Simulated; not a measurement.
# NaSrH3 (model cell, started as cubic perovskite with Sr in the octahedra): phonon inputs changed

Wanted: the effect of changed and faulty phonon settings on NaSrH3 (model cell, started as cubic perovskite with Sr in the octahedra).

Main program and level: unnamed code; DFT PBEsol, scalar-relativistic, plane waves, PAW; PAW set soft_1.

The structure was built from a prototype and need not be the compound's stable phase.

## (1) Starting point

Symmetry: Pm-3m, No. 221, cubic system. The conventional cell has a = 4.642 Å, b = 4.642 Å, c = 4.642 Å, α = 90.00°, β = 90.00°, γ = 90.00°. Na has 12 H at 3.28 Å nearest. Nearest to Sr lie 6 H at 2.32 Å. H has 2 Sr at 2.32 Å nearest. Farther neighbours are not listed.

## (2) Linear response at the zone centre

The cell comes from relaxations at this level that are not shown. The zone centre comes first: it holds the modes that light can see, as far as symmetry allows. The response to a homogeneous field gives the Born charges and the dielectric tensor.

input.yaml reads:

```yaml
crystal:
  lattice:
    - [4.6424375156, 0.0, 0.0]
    - [0.0, 4.6424375156, 0.0]
    - [0.0, 0.0, 4.6424375156]
  atoms:
    - { symbol: Na, position: [0.0, 0.0, 0.0] }
    - { symbol: Sr, position: [0.5, 0.5, 0.5] }
    - { symbol: H, position: [0.5, 0.5, 0.0] }
    - { symbol: H, position: [0.5, 0.0, 0.5] }
    - { symbol: H, position: [0.0, 0.5, 0.5] }
kpoints:
  mp_grid: { grid: [8, 8, 8] }
hamiltonian:
  xc: pbesol
  pseudopotentials: { kind: paw, paw: { folder: soft_1 }, xc_functional: pbe }
scf:
  occupations: { method: fixed }
output:
  eigenvalues: true
phonons:
  method: dfpt
  dielectric: true
  rigid_motions: translations
```

The run is started by

```
$ dft run input.yaml --threads 4 --pin off --max-ram 16384MiB --backend cpu --events-out ev --progress --plain --runs-dir out
```

Numbers of over 12 decimals in the logs are rounded to 6 here.

The log of the run:

```text
Engine: dft, aarch64-unknown-linux-gnu
Pseudopotentials: kind: paw
Pseudopotential: Na, paw, valence charge 9, recommended cutoff 420 eV (normal), soft_1/Na.paw
Pseudopotential: Sr, paw, valence charge 10, recommended cutoff 420 eV (normal), soft_1/Sr.paw
Pseudopotential: H, paw, valence charge 1, recommended cutoff 420 eV (normal), soft_1/H.paw
Functional definition: PBEsol
  exchange = pbesol_x
  correlation = pbesol_c
Crystal: 5 atoms, lattice volume = 100.055 Å³
Basis set: ecut = 420 eV, 1935 PW (Γ), exchange–correlation on 64×64×64 points (8 copies of the dense FFT grid, shifted against one another)
Bands: 16, of which v1, the nominal top of the filled ones, is band 11 counted from 1 (10 counted from 0)
Symmetry: 48 space group operations
k-points: 170 of 512 (irreducible under 2 space group operations, time reversal used)
Non-local potential: Na, projectors of the file, l = 0: 3, l = 1: 2, l = 2: 1
Non-local potential: Sr, projectors of the file, l = 0: 3, l = 1: 2, l = 2: 2
Non-local potential: H, projectors of the file, l = 0: 2, l = 1: 1
PAW form: soft (Blöchl's): semilocal exchange-correlation on the pseudo side does not see the compensation charge
PAW frozen core: Na, regenerated for the run's functional, and the local potential with it (the file was generated under x = pbe(κ = 0.804, μ = 0.219515), c = pbe(β = 0.066725))
PAW frozen core: Sr, regenerated for the run's functional, and the local potential with it (the file was generated under x = pbe(κ = 0.804, μ = 0.219515), c = pbe(β = 0.066725))
PAW one-centre angular grid: Na, 110 points (default); XC on 64 Gauss nodes
PAW one-centre angular grid: Sr, 110 points (default); XC on 64 Gauss nodes
PAW one-centre angular grid: H, 110 points (default); XC on 64 Gauss nodes
Initial density: superposition of atomic densities (chi_scale 0.1, normalization cell, long waves kept (reshape's long-wave potential 0.00 eV rms))
Initial wavefunctions: pseudopotential atomic-orbital guess
Functional: x = pbesol(κ = 0.804, μ = 0.123457), c = pbesol(β = 0.046)
SCF iter   1: F=—  HF=-5017.248631 eV  |F-HF|=—  |Δ(HF+E_count)|=         —  Δρ=5.20e-2  dr2=3.94e0  ethr=3.10e-3  ⟨swp⟩=6.0  Hψ=14337  notcnv=0  defer=277
preconditioner: auto → Resta (q_TF=auto, 2.120 Å⁻¹)  ε∞=2.7  [insulator: Δε(μ)=3.233 eV  Ē_g=6.949 eV  n_scr=18 (ndim 8)  ℏωp=9.1 eV  f_vac=0.000  ε∞_Penn≈2.7]
SCF iter   2: F=—  HF=-5016.095671 eV  |F-HF|=—  |Δ(HF+E_count)|=    1.15e0  Δρ=2.07e-2  dr2=9.33e-1  ethr=3.10e-3  ⟨swp⟩=2.4  Hψ=5181  notcnv=0  defer=447
SCF iter   3: F=—  HF=-5015.777431 eV  |F-HF|=—  |Δ(HF+E_count)|=   3.18e-1  Δρ=4.65e-3  dr2=3.13e-2  ethr=3.10e-3  ⟨swp⟩=3.0  Hψ=3870  notcnv=0  defer=431
SCF iter   4: F=—  HF=-5015.772270 eV  |F-HF|=—  |Δ(HF+E_count)|=   5.16e-3  Δρ=1.90e-3  dr2=2.47e-3  ethr=1.42e-4  ⟨swp⟩=3.1  Hψ=5096  notcnv=0  defer=478
SCF iter   5: F=—  HF=-5015.771261 eV  |F-HF|=—  |Δ(HF+E_count)|=   1.01e-3  Δρ=3.04e-4  dr2=1.23e-4  ethr=1.12e-5  ⟨swp⟩=2.6  Hψ=4961  notcnv=0  defer=482
SCF iter   6: F=—  HF=-5015.771299 eV  |F-HF|=—  |Δ(HF+E_count)|=   3.75e-5  Δρ=7.41e-5  dr2=7.97e-6  ethr=5.61e-7  ⟨swp⟩=2.9  Hψ=4440  notcnv=0  defer=477
SCF iter   7: F=—  HF=-5015.771299 eV  |F-HF|=—  |Δ(HF+E_count)|=   7.95e-7  Δρ=6.79e-6  dr2=5.58e-8  ethr=3.62e-8  ⟨swp⟩=2.0  Hψ=3168  notcnv=0  defer=464
SCF iter   8: F=—  HF=-5015.771297 eV  |F-HF|=—  |Δ(HF+E_count)|=   2.26e-6  Δρ=1.92e-6  dr2=4.54e-9  ethr=2.54e-10  ⟨swp⟩=2.0  Hψ=4466  notcnv=0  defer=383
SCF iter   9: F=-5015.771297 eV  HF=-5015.771297 eV  |F-HF|=6.82e-11  |Δ(HF+E_count)|=   2.22e-9  Δρ=1.82e-7  dr2=4.44e-11  ethr=1.00e-12  ⟨swp⟩=15.2  Hψ=24998  notcnv=0
SCF 1 converged in 9 iterations: F = -5015.771297 eV  dr2 = 4.44e-11
  Residual-converged pass: ⟨swp⟩=1.1  Hψ=3416  notcnv=0  max |occ|·‖R‖ = 7.1e-9 eV (tolerance 1.0e-8 eV)  dr2=4.44e-11  dr2_onsite=2.15e-13  max |Δocc| = 0.0e0
  greatest PAW one-centre occupation: 0.999 electrons in one spin orbital (limit 2), on the Na atom at site 0 (counted from 0), in its partial waves of l = 0
DFPT response loops at Γ: preconditioner auto → none (the input reference at scf.mixing.eps_inf says where Resta's filter doesn't serve); β = 0.50; Broyden in place of MSR1
── the response to a field inside a basis, on 8×8×8 k-points: an SCF that follows is theirs, and a resumed run solves both again ──
Bands: 12, of which v1, the nominal top of the filled ones, is band 11 counted from 1 (10 counted from 0)
k-points: 20 of 512
Initial density: handed on by an earlier stage of this run
Initial wavefunctions: pseudopotential atomic-orbital guess (no wavefunctions were taken with the density)
Eigensolver: Dense (20 Hₖ)
SCF iter   1: F=—  HF=-5015.768898 eV  |F-HF|=—  |Δ(HF+E_count)|=         —  Δρ=1.28e-4  dr2=3.33e-6  ethr=1.00e-1
preconditioner: auto → Resta (q_TF=auto, 2.120 Å⁻¹)  ε∞=6.2  [insulator: Δε(μ)=2.014 eV  Ē_g=3.972 eV  n_scr=18 (ndim 8)  ℏωp=9.1 eV  f_vac=0.000  ε∞_Penn≈6.2]
SCF iter   2: F=—  HF=-5015.768900 eV  |F-HF|=—  |Δ(HF+E_count)|=   2.50e-6  Δρ=6.71e-5  dr2=9.43e-7  ethr=1.51e-8
SCF iter   3: F=-5015.768901 eV  HF=-5015.768901 eV  |F-HF|=2.80e-9  |Δ(HF+E_count)|=   1.11e-6  Δρ=4.28e-6  dr2=1.88e-8  ethr=4.29e-9
SCF 1 converged in 3 iterations: F = -5015.768901 eV  dr2 = 1.88e-8
DFPT response loops at Γ: mixed as the last ones told, above
SCF converged after 9 iterations
Free energy (F): -5015.771297 eV
Harris-Foulkes:  -5015.771297 eV  (|F-HF|=6.82e-11)
Internal energy: -5015.771297 eV  (E = F + TS)
E sigma→0 (E₀):  -5015.771297 eV
Fermi energy:    1.133155 eV
--- Per-component energies (eV) ---
  E_band       = -382.865941
  E_kinetic    = 384.817755
  E_local      = -2412.431773  (includes V_loc(G=0)·N_el)
  E_nonlocal   = 514.796108
  E_hartree    = 754.030511
  E_xc         = -235.424657
  E_vxc        = -235.287476  (∫ρ·V_xc dr)
  E_paw        = -2925.095868  (= ΣΔE_a)
  E_vpaw       = -142.818835  (= ΣTr[D̂ρ^β])
  E_aug_tail   = -0.002774  (compensation charges beyond the density's cutoff)
  E_ewald      = -1096.649640
  E_core_change = 0.189042  (= ΣΔE_core)
  E_smearing   = -0.000000  (= −TS)
  E_closure    = 0.000000  (closes the sum)
  Σ components = -5015.771297   (vs F -5015.771297, Δ=0.00e0)
--- Band table (eV; the first three rows and the last of 170) ---
  k-point 0: bands = [... 7 lower, -13.7605, -2.0023, 0.2216, 0.2216, 6.6682, 7.1563, 7.1563, 7.1563, ... 1 higher]
  k-point 1: bands = [... 7 lower, -13.7598, -1.8929, 0.2421, 0.2632, 5.9779, 6.8949, 6.8949, 7.7622, ... 1 higher]
  k-point 2: bands = [... 7 lower, -13.7581, -1.6033, 0.2929, 0.3325, 5.3445, 6.5038, 6.5038, 8.0250, ... 1 higher]
  k-point 169: bands = [... 7 lower, -13.8573, 1.1332, 1.1332, 1.1332, 3.8933, 3.8933, 3.8933, 5.9331, ... 1 higher]
--- Phonons (Γ-DFPT): 4 representative perturbations + reference, on 170 of 512 k-points (Σ response iterations 14) ---
  k mesh reduced under 2 symmetry operations, with k and −k counted as one. Each operation leaves every solved perturbation unchanged. A smaller set is not considered because the run solves the response to a homogeneous field
  ASR residual: 1.621e-4 → 0.000e0 eV/Å²; symmetrization residual: 5.933e-7 eV/Å²
  ASR residual per site (eV/Å²): 1.62e-4 1.61e-4 3.11e-5 3.11e-5 3.11e-5
  Γ frequencies (cm⁻¹): -346.45 -346.45 -346.45 -277.51 -277.51 -277.51 0.00 0.00 0.00 187.00 187.00 187.00 1232.77 1232.77 1232.77
  ε∞ (high-frequency dielectric tensor):
        3.555389    -0.000000     0.000000
       -0.000000     3.555389     0.000000
        0.000000     0.000000     3.555389
  softest optical mode at Γ: -346.45 cm⁻¹; the repairs (sum rule, projections) moved no ω² at Γ by more than (3.29 cm⁻¹)²
  Born effective charges Z* (e; rows j = field, columns β = displacement):
    site 0:
         1.32748   -0.00000   -0.00000
         0.00000    1.32748    0.00000
         0.00000    0.00000    1.32748
    site 1:
         1.63535    0.00000   -0.00000
        -0.00000    1.63535    0.00000
         0.00000    0.00000    1.63535
    site 2:
        -0.96453   -0.00000   -0.00000
         0.00000   -0.96453    0.00000
        -0.00000    0.00000   -1.03377
    site 3:
        -0.96453   -0.00000   -0.00000
         0.00000   -1.03377    0.00000
         0.00000    0.00000   -0.96453
    site 4:
        -1.03377   -0.00000    0.00000
         0.00000   -0.96453    0.00000
         0.00000   -0.00000   -0.96453
  Z* charge neutrality: 1.767e-3 e pre-enforcement
  solved inside a basis spanned on kpoints, on 8×8×8 k-points, its susceptibility summed on 12×12×12: ε∞ is read to err by 8.7e-3, Z* by 1.1e-2 e (field_mesh: kpoints solves on kpoints); Z* is corrected for what the basis lacks
  optical modes at Γ without the LO–TO term, one row a degenerate level:
      ω (cm⁻¹)  modes    IR ((D/Å)²/amu)
       -346.45      3             0.0000
       -277.51      3           118.7344
        187.00      3            22.9037
       1232.77      3            66.9159
  optical modes at Γ + LO–TO along q̂ = [1.0000, 0.0000, 0.0000]:
      ω (cm⁻¹)  modes    IR ((D/Å)²/amu)
       -346.45      3             0.0000
       -277.51      2            79.1563
         89.77      1             1.7365
        187.00      2            15.2691
        454.90      1            36.5081
       1232.77      2            44.6106
       1295.95      1            31.2734
  optical modes at Γ + LO–TO along q̂ = [0.0000, 1.0000, 0.0000]:
      ω (cm⁻¹)  modes    IR ((D/Å)²/amu)
       -346.45      3             0.0000
       -277.51      2            79.1563
         89.77      1             1.7365
        187.00      2            15.2691
        454.90      1            36.5081
       1232.77      2            44.6106
       1295.95      1            31.2734
  optical modes at Γ + LO–TO along q̂ = [0.0000, 0.0000, 1.0000]:
      ω (cm⁻¹)  modes    IR ((D/Å)²/amu)
       -346.45      3             0.0000
       -277.51      2            79.1563
         89.77      1             1.7365
        187.00      2            15.2691
        454.90      1            36.5081
       1232.77      2            44.6106
       1295.95      1            31.2734
```

It took 29 s on 4 threads of Arm Neoverse V2, shared host; peak memory 1.1 GiB; 1.9 min of CPU time.

Numbers from this step:

```yaml
gap_on_the_k_mesh: 1.810 eV
volume_per_atom: 20.01 Å³
sum_rule_residual_before_enforcement: 1.62e-4 eV/Å²
miss_of_the_charge_sum_rule: 0.001767 e
estimated_error_of_the_dielectric_tensor: 0.008716
estimated_error_of_the_born_charges: 0.01141 e
point_group: m-3m
highest_optical_mode_at_the_zone_centre_no_lo_to_term: 1233 cm⁻¹
lowest_optical_zone_centre_mode: -346.4 cm⁻¹
mean_high_frequency_dielectric_constant: 3.555
largest_born_charge_third_of_the_trace: 1.635 e
top_of_the_zone_centre_spectrum_with_the_field: 1296 cm⁻¹
```

Without the LO-TO term. Patterns of degenerate modes are one choice out of their space. Modes at Γ, with each element's share of the kinetic energy (negative means imaginary):

```csv
mode,frequency (cm⁻¹),symmetry,Na %,Sr %,H %
1,-346.4,T2u,0,0,100
2,-346.4,T2u,0,0,100
3,-346.4,T2u,0,0,100
4,-277.5,T1u,27,2,71
5,-277.5,T1u,27,2,71
6,-277.5,T1u,27,2,71
7,0.0,acoustic,20,77,3
8,0.0,acoustic,20,77,3
9,0.0,acoustic,20,77,3
10,187.0,T1u,52,20,28
11,187.0,T1u,52,20,28
12,187.0,T1u,52,20,28
13,1232.8,T1u,0,1,99
14,1232.8,T1u,0,1,99
15,1232.8,T1u,0,1,99
```

Displacements in mode 2 (-346.4 cm⁻¹), the largest set to 1:
```
Na1  0.00  0.00  0.00
Sr2  0.00  0.00  0.00
H3   0.00 -0.35  0.00
H4   0.00  0.00  1.00
H5   0.00  0.35 -1.00
```

Displacements in mode 15 (1232.8 cm⁻¹), the largest set to 1:
```
Na1  0.00  0.00  0.00
Sr2  0.00  0.01 -0.01
H3   0.00  0.02  1.00
H4   0.00 -0.54 -0.03
H5   0.00  0.02 -0.03
```

Before it was imposed, the acoustic sum rule was missed by 1.6e-4 eV/Å² and the charge sum rule by 0.0018 e. Small misses are needed for a sound result but don't prove that mesh and cutoff are converged. The lowest optical mode is imaginary, 346.4i cm⁻¹, so the energy falls along it.

## (3) Response at finite wavevector

Stability and thermal properties need the whole zone. Linear response on a 4×4×4 q mesh gives force constants as far as a supercell of that size would, and the tensors from the zone-centre run are typed in so that the long-range dipole term is interpolated apart.

input.yaml, the sections that differ from step 2:

```yaml
phonons:
  method: dfpt
  qmesh: [4, 4, 4]
  temperatures: { t_max: 1000, t_step: 50 }
  qpath:
    path:
      - [[0.0, 0.0, 0.0], [0.0, 0.5, 0.0], [0.5, 0.5, 0.0], [0.0, 0.0, 0.0], [0.5, 0.5, 0.5], [0.0, 0.5, 0.0]]
      - [[0.5, 0.5, 0.5], [0.5, 0.5, 0.0]]
    npoints: 10
  non_analytic_term:
    high_frequency_dielectric_tensor: [[3.5554, 0.0, 0.0], [0.0, 3.5554, 0.0], [0.0, 0.0, 3.5554]]
    born_effective_charges:
      - { species: Na, tensor: [[1.3275, 0.0, 0.0], [0.0, 1.3275, 0.0], [0.0, 0.0, 1.3275]] }
      - { species: Sr, tensor: [[1.6354, 0.0, 0.0], [0.0, 1.6354, 0.0], [0.0, 0.0, 1.6354]] }
      - { species: H, tensor: [[-0.9645, 0.0, 0.0], [0.0, -0.9645, 0.0], [0.0, 0.0, -1.0338]] }
      - { species: H, tensor: [[-0.9645, 0.0, 0.0], [0.0, -1.0338, 0.0], [0.0, 0.0, -0.9645]] }
      - { species: H, tensor: [[-1.0338, 0.0, 0.0], [0.0, -0.9645, 0.0], [0.0, 0.0, -0.9645]] }
    source: "zone-centre run at this cell"
# crystal, kpoints, hamiltonian, scf, output: as in step 2
```

The log of the run:

```text
[...]
Crystal: 5 atoms, lattice volume = 100.055 Å³
Basis set: ecut = 420 eV, 1935 PW (Γ), exchange–correlation on 64×64×64 points (8 copies of the dense FFT grid, shifted against one another)
Bands: 16, of which v1, the nominal top of the filled ones, is band 11 counted from 1 (10 counted from 0)
Symmetry: 48 space group operations
k-points: 35 of 512
[...]
SCF iter   1: F=—  HF=-5017.248579 eV  |F-HF|=—  |Δ(HF+E_count)|=         —  Δρ=5.20e-2  dr2=3.94e0  ethr=3.10e-3  ⟨swp⟩=5.8  Hψ=2924  notcnv=0  defer=58
[...]
SCF iter  10: F=-5015.771297 eV  HF=-5015.771297 eV  |F-HF|=9.09e-13  |Δ(HF+E_count)|=  7.55e-11  Δρ=4.25e-8  dr2=1.22e-12  ethr=1.00e-12  ⟨swp⟩=15.1  Hψ=4474  notcnv=0
SCF 1 converged in 10 iterations: F = -5015.771297 eV  dr2 = 1.22e-12
[...]
NSCF: frozen V_eff on 35 k-points
[...]
DFPT response loops at q = (0, 0, 0) (fractional): preconditioner auto → none (the input reference at scf.mixing.eps_inf says where Resta's filter doesn't serve); β = 0.50; Broyden in place of MSR1
[...]
SCF converged after 10 iterations
Free energy (F): -5015.771297 eV
[...]
Internal energy: -5015.771297 eV  (E = F + TS)
E sigma→0 (E₀):  -5015.771297 eV
Fermi energy:    1.133155 eV
[...]
--- Band table (eV; the first three rows and the last of 35) ---
  k-point 0: bands = [... 7 lower, -13.7605, -2.0023, 0.2216, 0.2216, 6.6682, 7.1563, 7.1563, 7.1563, ... 1 higher]
  k-point 1: bands = [... 7 lower, -13.7598, -1.8929, 0.2421, 0.2632, 5.9778, 6.8949, 6.8949, 7.7622, ... 1 higher]
  k-point 2: bands = [... 7 lower, -13.7582, -1.6033, 0.2929, 0.3325, 5.3445, 6.5038, 6.5038, 8.0250, ... 1 higher]
  k-point 34: bands = [... 7 lower, -13.8574, 1.1332, 1.1332, 1.1332, 3.8933, 3.8933, 3.8933, 5.9331, ... 1 higher]
--- Phonons (Γ-DFPT): 4 representative perturbations + reference (Σ response iterations 14) ---
  ASR residual: 9.547e-5 → 0.000e0 eV/Å²; symmetrization residual: 7.060e-7 eV/Å²
  ASR residual per site (eV/Å²): 7.95e-5 9.55e-5 6.30e-6 6.30e-6 6.30e-6
[...]
--- Phonons (arbitrary-q DFPT): 10 irreducible q on the 4×4×4 mesh ---
  q = [0.0000, 0.0000, 0.0000] (star 1, of the zone-centre solve; hermiticity 2.21e-7, symmetrization 8.28e-13): -346.45 -346.45 -346.45 -277.51 -277.51 -277.51 -0.00 0.00 0.00 187.00 187.00 187.00 1232.77 1232.77 1232.77
  q = [0.0000, 0.0000, 0.2500] (star 6, 9 solved perturbations in 1560 linear systems a pass and spin channel, the states on 200 of 512 k-point pairs; hermiticity 1.34e-7, symmetrization 1.20e-13): -320.91 -320.91 -276.87 -251.22 -251.22 40.95 40.95 80.44 101.59 169.83 169.83 473.25 1232.38 1232.38 1308.97
[...]
q = [0.0000, 0.2500, -0.5000] (star 12, 15 solved perturbations on 200 of 512 k-point pairs; hermiticity 2.58e-7, symmetrization 6.56e-9): -422.45 -244.18 -232.32 -191.61 -170.98 75.98 89.92 111.87 115.59 244.46 296.80 507.73 1231.62 1249.35 1328.95
[...]
sum rule: each row above includes the acoustic sum rule's correction from the zone centre's row sums; it moved no ω² by more than (1.30 cm⁻¹)²
  mesh force constants: q→R imaginary residual 8.99e-19; ASR residual 9.547e-5 → 0.000e0 eV/Å²; symmetrization residual 4.441e-15 eV/Å²
  interpolated dispersion: 63 rows × 15 modes
  density of states and harmonic sums: on the 16×16×16 q-mesh, interpolated from the force constants of a 4×4×4 supercell (with the dipole–dipole term of supplied tensors)
  largest difference from the sums on the solved wave vectors: F 4.04e-2 eV, S 5.40e-5 and C_V 1.36e-5 eV/K
  zero-point energy: 0.327968 eV/cell   skipped modes (ω ≤ 0): 892, of them read as no rigid motion or as one in doubt: 889 (5.374e0 modes/cell left out, lowest -493.55 cm⁻¹)   left out of the sums: 3.58e-1 of the cell's modes: C_V's classical limit lies that fraction below 3 k_B per atom; for a crystal, a wire or a layer, F and S can be off by more, and a phonons.interpolated_qmesh denser along its periods is the remedy for the sampling
```

Run time: 5.3 min. Hardware: 4 threads; peak memory 1.7 GiB.

Numbers from this step:

```
sum-rule residual before enforcement                    : 9.55e-5 eV/Å²
lowest frequency on the path                            : -493.5 cm⁻¹
highest frequency on the path or at a solved wavevector : 1354 cm⁻¹
lowest mode on the q mesh (acoustic modes at Γ apart)   : -493.6 cm⁻¹
```

Frequencies (cm⁻¹) solved at each irreducible wavevector; negative means imaginary. Frequencies by wavevector, by row:

```csv
q in reciprocal lattice units,star,mode 1,mode 2,mode 3,mode 4,mode 13,mode 14,mode 15
0 0 0,1,-346.4,-346.4,-346.4,-277.5,1233,1233,1233
0 0 0.25,6,-320.9,-320.9,-276.9,-251.2,1232,1232,1309
0 0 -0.5,3,-312.5,-312.5,-208.2,-208.2,1232,1232,1323
0 0.25 0.25,12,-401.5,-267.3,-239.1,-234.1,1232,1246,1317
0 0.25 -0.5,12,-422.4,-244.2,-232.3,-191.6,1232,1249,1329
0 -0.5 -0.5,3,-487.3,-204,-204,-159,1231,1259,1339
0.25 0.25 0.25,8,-423,-381.7,-381.7,-134,1245,1245,1324
0.25 0.25 -0.5,12,-440.4,-398.4,-398.3,-140.9,1244,1251,1335
0.25 -0.5 -0.5,6,-490.4,-423,-423,-132.6,1247,1259,1345
-0.5 -0.5 -0.5,1,-493.6,-493.6,-493.6,-129.4,1258,1258,1354
```

Symmetry leaves 10 wavevectors to solve. The lowest mode among them, the acoustic zeros apart, lies at q = (-0.5, -0.5, -0.5) and is imaginary, 493.6i cm⁻¹, so the energy falls along it.

[end of part 1 of 2]

[Logs are printed without paths, hosts, clocks, repeated set-up lines and the standing remarks that a program may print on its own settings, such as how far it seeks lower states.]

[Hosts, paths, dates, database ids (printed as entryN), source tags and the programs' standing remarks are cut or masked in the printed files.]
